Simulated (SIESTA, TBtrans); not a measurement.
# Transport through 9 atomic layers of ZnS(001), S-terminated, between Pt(100) leads (relaxed at zero bias, lead layers held), part 2 of 2

A study of how the conductance of 9 atomic layers of ZnS(001), S-terminated, between Pt(100) leads (relaxed at zero bias, lead layers held) changes with the level of theory. The current runs along the third cell vector; the first and last atoms are layers of the leads.

SIESTA 5.4.2 and TBtrans 5.4.2; PBE, numerical atomic orbitals (DZP), PseudoDojo norm-conserving files converted to PSML; other levels are named step by step (the session's first sound run).

So far, conductance (G₀): step 5 (T(E) at 0 V, case PBE, DZP, periodic) 0.00975. Also open channels of the lead: step 5 4.12.

## 6. Self-consistent junction, 0 V, case basis SZP

This step: PBE, numerical atomic orbitals (SZP), PseudoDojo norm-conserving files converted to PSML; periodic run of the junction (SIESTA 5.4.2).

Changed here: basis SZP. A smaller basis is cheaper as a rule and a larger one more complete; the conductance shows what that is worth. The electrode was run again at this level first.

DEV.fdf

```
SystemLabel DEV
NumberOfAtoms 35
NumberOfSpecies 3
%block ChemicalSpeciesLabel
  1 78 Pt
  2 16 S
  3 30 Zn
%endblock ChemicalSpeciesLabel
LatticeConstant 1.0 Ang
%block LatticeVectors
  3.970000 0.000000 0.000000
  0.000000 3.970000 0.000000
  0.000000 0.000000 37.430606
%endblock LatticeVectors
AtomicCoordinatesFormat Ang
%block AtomicCoordinatesAndAtomicSpecies
  0.000000 0.000000 0.992500 1
  1.985000 1.985000 0.992500 1
  1.985000 0.000000 2.977500 1
  0.000000 1.985000 2.977500 1
  0.000000 0.000000 4.962500 1
  1.985000 1.985000 4.962500 1
  1.985000 0.000000 6.947500 1
  0.000000 1.985000 6.947500 1
  0.000000 0.000000 8.953090 1
  1.985000 1.985000 8.867328 1
  1.985000 -0.000000 10.836840 1
  -0.000000 1.985000 11.038326 1
  0.000000 0.000000 12.463416 2
  1.985000 -0.000000 13.777288 3
  1.985000 1.985000 15.089762 2
  -0.000000 1.985000 16.408118 3
  0.000000 0.000000 17.722965 2
  1.985000 0.000000 19.037741 3
  1.985000 1.985000 20.355769 2
  -0.000000 1.985000 21.668928 3
  -0.000000 -0.000000 22.982651 2
  1.985000 -0.000000 24.408060 1
  0.000000 1.985000 24.612738 1
  -0.000000 0.000000 26.498987 1
  1.985000 1.985000 26.586366 1
  1.985000 -0.000000 28.518259 1
  0.000000 1.985000 28.505140 1
  0.000000 0.000000 30.483106 1
  1.985000 1.985000 30.483106 1
  1.985000 0.000000 32.468106 1
  0.000000 1.985000 32.468106 1
  0.000000 0.000000 34.453106 1
  1.985000 1.985000 34.453106 1
  1.985000 0.000000 36.438106 1
  0.000000 1.985000 36.438106 1
%endblock AtomicCoordinatesAndAtomicSpecies
XC.Functional GGA
XC.Authors PBE
PAO.BasisSize SZP
PAO.EnergyShift 0.01 Ry
PAO.SplitNorm 0.15
Mesh.Cutoff 300 Ry
ElectronicTemperature 300 K
Spin non-polarized
MaxSCFIterations 200
SCF.MustConverge true
SCF.DM.Tolerance 0.0001
SCF.H.Tolerance 0.001 eV
SCF.Mixer.Method Pulay
SCF.Mixer.Weight 0.05
SCF.Mixer.History 10
WriteMullikenPop 1
%block kgrid.MonkhorstPack
  8 0 0 0.0
  0 8 0 0.0
  0 0 2 0.0
%endblock kgrid.MonkhorstPack
%block TS.Elecs
  Left
  Right
%endblock TS.Elecs
%block TS.Elec.Left
  HS ELEC.TSHS
  DM-init bulk
  chemical-potential Left
  semi-inf-direction -A3
  electrode-position 1
  bulk true
  Eta 0.0001 eV
  Out-of-core true
  tbt.Out-of-core false
%endblock TS.Elec.Left
%block TS.Elec.Right
  HS ELEC.TSHS
  DM-init bulk
  chemical-potential Right
  semi-inf-direction +A3
  electrode-position end -1
  bulk true
  Eta 0.0001 eV
  Out-of-core true
  tbt.Out-of-core false
%endblock TS.Elec.Right
%block TS.ChemPots
  Left
  Right
%endblock TS.ChemPots
%block TS.ChemPot.Left
  mu V/2
  contour.eq
    begin
      C-Left
      T-Left
    end
%endblock TS.ChemPot.Left
%block TS.Contour.C-Left
  part circle
  from -150.0 eV + V/2 to -10 kT + V/2
  points 40
  method g-legendre
%endblock TS.Contour.C-Left
%block TS.Contour.T-Left
  part tail
  from prev to inf
  points 10
  method g-fermi
%endblock TS.Contour.T-Left
%block TS.ChemPot.Right
  mu -V/2
  contour.eq
    begin
      C-Right
      T-Right
    end
%endblock TS.ChemPot.Right
%block TS.Contour.C-Right
  part circle
  from -150.0 eV - V/2 to -10 kT - V/2
  points 40
  method g-legendre
%endblock TS.Contour.C-Right
%block TS.Contour.T-Right
  part tail
  from prev to inf
  points 10
  method g-fermi
%endblock TS.Contour.T-Right
TS.Elecs.Neglect.Principal true
TS.Contours.Eq.Pole 2.5 eV
%block TS.Contours.nEq
  neq
%endblock TS.Contours.nEq
%block TS.Contour.nEq.neq
  part line
  from -|V|/2 - 5 kT to |V|/2 + 5 kT
  delta 0.02 eV
  method mid-rule
%endblock TS.Contour.nEq.neq
Diag.ParallelOverK true
SaveElectrostaticPotential true
DM.UseSaveDM true
SolutionMethod diagon
TS.HS.Save true
```

Run with:

```
OMP_NUM_THREADS=1 mpirun -n 4 siesta DEV.fdf > szp.scf0.out
```

Run time: 4.8 min. Hardware: 4 MPI ranks of Intel Xeon Platinum 8559C (Emerald Rapids), shared host; peak memory 1.2 GiB.

This step gave:

```
free energy  : -116605.0055 eV
Fermi energy : -1.909 eV
orbitals     : 435
lead step    : -0.01689 eV
```

Counted from each run's Fermi level, the end layer's on-site energies lie 0.017 eV from those of the bulk electrode, a small step on average. The largest force on an atom between the electrode layers is 0.51 eV/Å.

## 7. T(E) at 0 V, case basis SZP

This step: PBE, numerical atomic orbitals (SZP), PseudoDojo norm-conserving files converted to PSML; Hamiltonian of the periodic cell between leads' self-energies (TBtrans 5.4.2).

TBT.fdf

```
TS.Voltage 0 eV
TBT.HS DEV.TSHS
%block TBT.k
  14 0 0 0.0
  0 14 0 0.0
  0 0 1 0.0
%endblock TBT.k
%block TBT.Contour.line
  from -1.02 eV to 1.02 eV
  delta 0.04 eV
  method mid-rule
%endblock TBT.Contour.line
TBT.T.Bulk true
TBT.DOS.Gf true
TBT.T.Eig 0
TBT.Elecs.Eta 0.0001 eV
%include DEV.fdf
```

Run with:

```
OMP_NUM_THREADS=1 mpirun -n 4 tbtrans TBT.fdf > szp.tbt0.out
```

The job ended after 2.5 min (4 MPI ranks; peak memory 0.21 GiB).

Numbers from this step:

```
transmission at the Fermi level : 0.001660
open channels of the lead       : 4.175
conductance                     : 0.001838 G₀
conductance per area            : 9.04e11 S/m²
```

One spin. The transmission by energy, zero at the Fermi level:

```csv
energy (eV),transmission
-1.000,8.9e-4
-0.960,8.5e-4
-0.880,7.4e-4
-0.840,7.0e-4
-0.800,7.2e-4
-0.720,0.00104
-0.680,8.7e-4
-0.640,6.9e-4
-0.560,6.8e-4
-0.520,7.0e-4
-0.440,7.8e-4
-0.400,7.6e-4
-0.360,8.9e-4
-0.280,0.00109
-0.240,0.00119
-0.200,0.00153
-0.120,0.00293
-0.080,0.00298
-0.040,0.00145
0.000,0.00166
0.040,0.00181
0.080,0.00214
0.120,0.00480
0.200,0.00149
0.240,0.00359
0.280,0.00156
0.360,0.00113
0.400,8.9e-4
0.440,0.00317
0.520,0.00108
0.560,9.3e-4
0.640,8.1e-4
0.680,8.0e-4
0.720,8.0e-4
0.800,8.2e-4
0.840,8.3e-4
0.880,8.5e-4
0.960,9.2e-4
1.000,9.6e-4
```

The conductance is 0.00184 G0, 0.19 times that of the case PBE, DZP, periodic. That is a thermal mean; T at the Fermi level itself gives 0.00166 G0, and T(E) is not smooth near it. Per area that is a resistance of 1.11 Ω µm².

## 8. The ladder of levels

This step: transmission of one junction over levels of basis, functional and code, with cost (SIESTA post-processed).

The levels are set side by side. They share one geometry, unless a row names other leads, so they differ by the settings that each row names.

Times from shared hosts. Ladder, by row:

```csv
level,program,"T at E_F, sum over listed spins",conductance (G0),r.m.s. of T(E) from the first row,"core-minutes, all zero-bias steps"
"PBE, DZP, periodic",TBtrans,0.008125,0.009748,0,65.29
basis SZP,TBtrans,0.00166,0.001838,0.01259,30.51
```

1e-10 stands for smaller values and for energies where a level's lead has no channel. Transmission against energy, zero at the Fermi level:

```csv
energy (eV),"PBE, DZP, periodic",basis SZP
-1.000,0.00352,8.9e-4
-0.960,0.00353,8.5e-4
-0.880,0.00336,7.4e-4
-0.840,0.00335,7.0e-4
-0.800,0.00339,7.2e-4
-0.720,0.00382,0.00104
-0.680,0.00366,8.7e-4
-0.640,0.00362,6.9e-4
-0.560,0.00369,6.8e-4
-0.520,0.00372,7.0e-4
-0.440,0.00396,7.8e-4
-0.400,0.00408,7.6e-4
-0.360,0.00442,8.9e-4
-0.280,0.00492,0.00109
-0.240,0.00533,0.00119
-0.200,0.00643,0.00153
-0.120,0.0120,0.00293
-0.080,0.0126,0.00298
-0.040,0.00754,0.00145
0.000,0.00813,0.00166
0.040,0.0104,0.00181
0.080,0.0172,0.00214
0.120,0.0207,0.00480
0.160,0.0214,0.00231
0.200,0.0113,0.00149
0.240,0.0253,0.00359
0.280,0.0202,0.00156
0.360,0.0139,0.00113
0.400,0.00733,8.9e-4
0.440,0.0242,0.00317
0.520,0.00993,0.00108
0.560,0.0101,9.3e-4
0.640,0.0112,8.1e-4
0.680,0.0122,8.0e-4
0.720,0.0136,8.0e-4
0.800,0.0177,8.2e-4
0.840,0.0205,8.3e-4
0.880,0.0235,8.5e-4
0.960,0.0305,9.2e-4
1.000,0.0345,9.6e-4
```

## 9. Results

```json
{
 "conductance, PBE, DZP, periodic": "0.00975 G₀",
 "conductance, basis SZP": "0.00184 G₀",
 "largest force component left on a free atom in the relaxation shown, at its settings": "0.0676 eV/Å"
}
```

What this shows: The conductance is 0.00975 G0 by PBE, DZP, periodic and spans 0.00184 (basis SZP) to 0.00975 G0 (PBE, DZP, periodic) over the 2 levels of the ladder counted here; side tests aren't counted. So the choice decides the result. In the case PBE, DZP, periodic the junction passes 0.24 % of what the lead's channels allow, which is tunnelling. Among rungs that give a conductance the cost spans 31 to 65 core-minutes on shared hosts, where costs within about 30 % count as alike and the number of cycles enters too; no other level comes within 10 % of the conductance by PBE, DZP, periodic. In the case PBE, DZP, periodic T(E) doesn't run one way near the Fermi level; it lies from 0.0075 to 0.017 within 0.08 eV. The transverse mesh and the energy step were not refined, so the conductance is not shown to be converged. The barrier is strained to the lead's lattice, with one termination and registry; semilocal functionals give it too small a gap. Spin-orbit coupling is left out. Of the session's 8 records, 1 is not shown: repeated electrode runs and relaxations, cycles of the same form as earlier ones, some side tests of settings, or summaries that rest on unsound runs.

[Logs are printed without paths, hosts, clocks, repeated set-up lines and the standing remarks that a program may print on its own settings, such as how far it seeks lower states.]

[Hosts, paths, dates, database ids (printed as entryN), source tags and the programs' standing remarks are cut or masked in the printed files.]
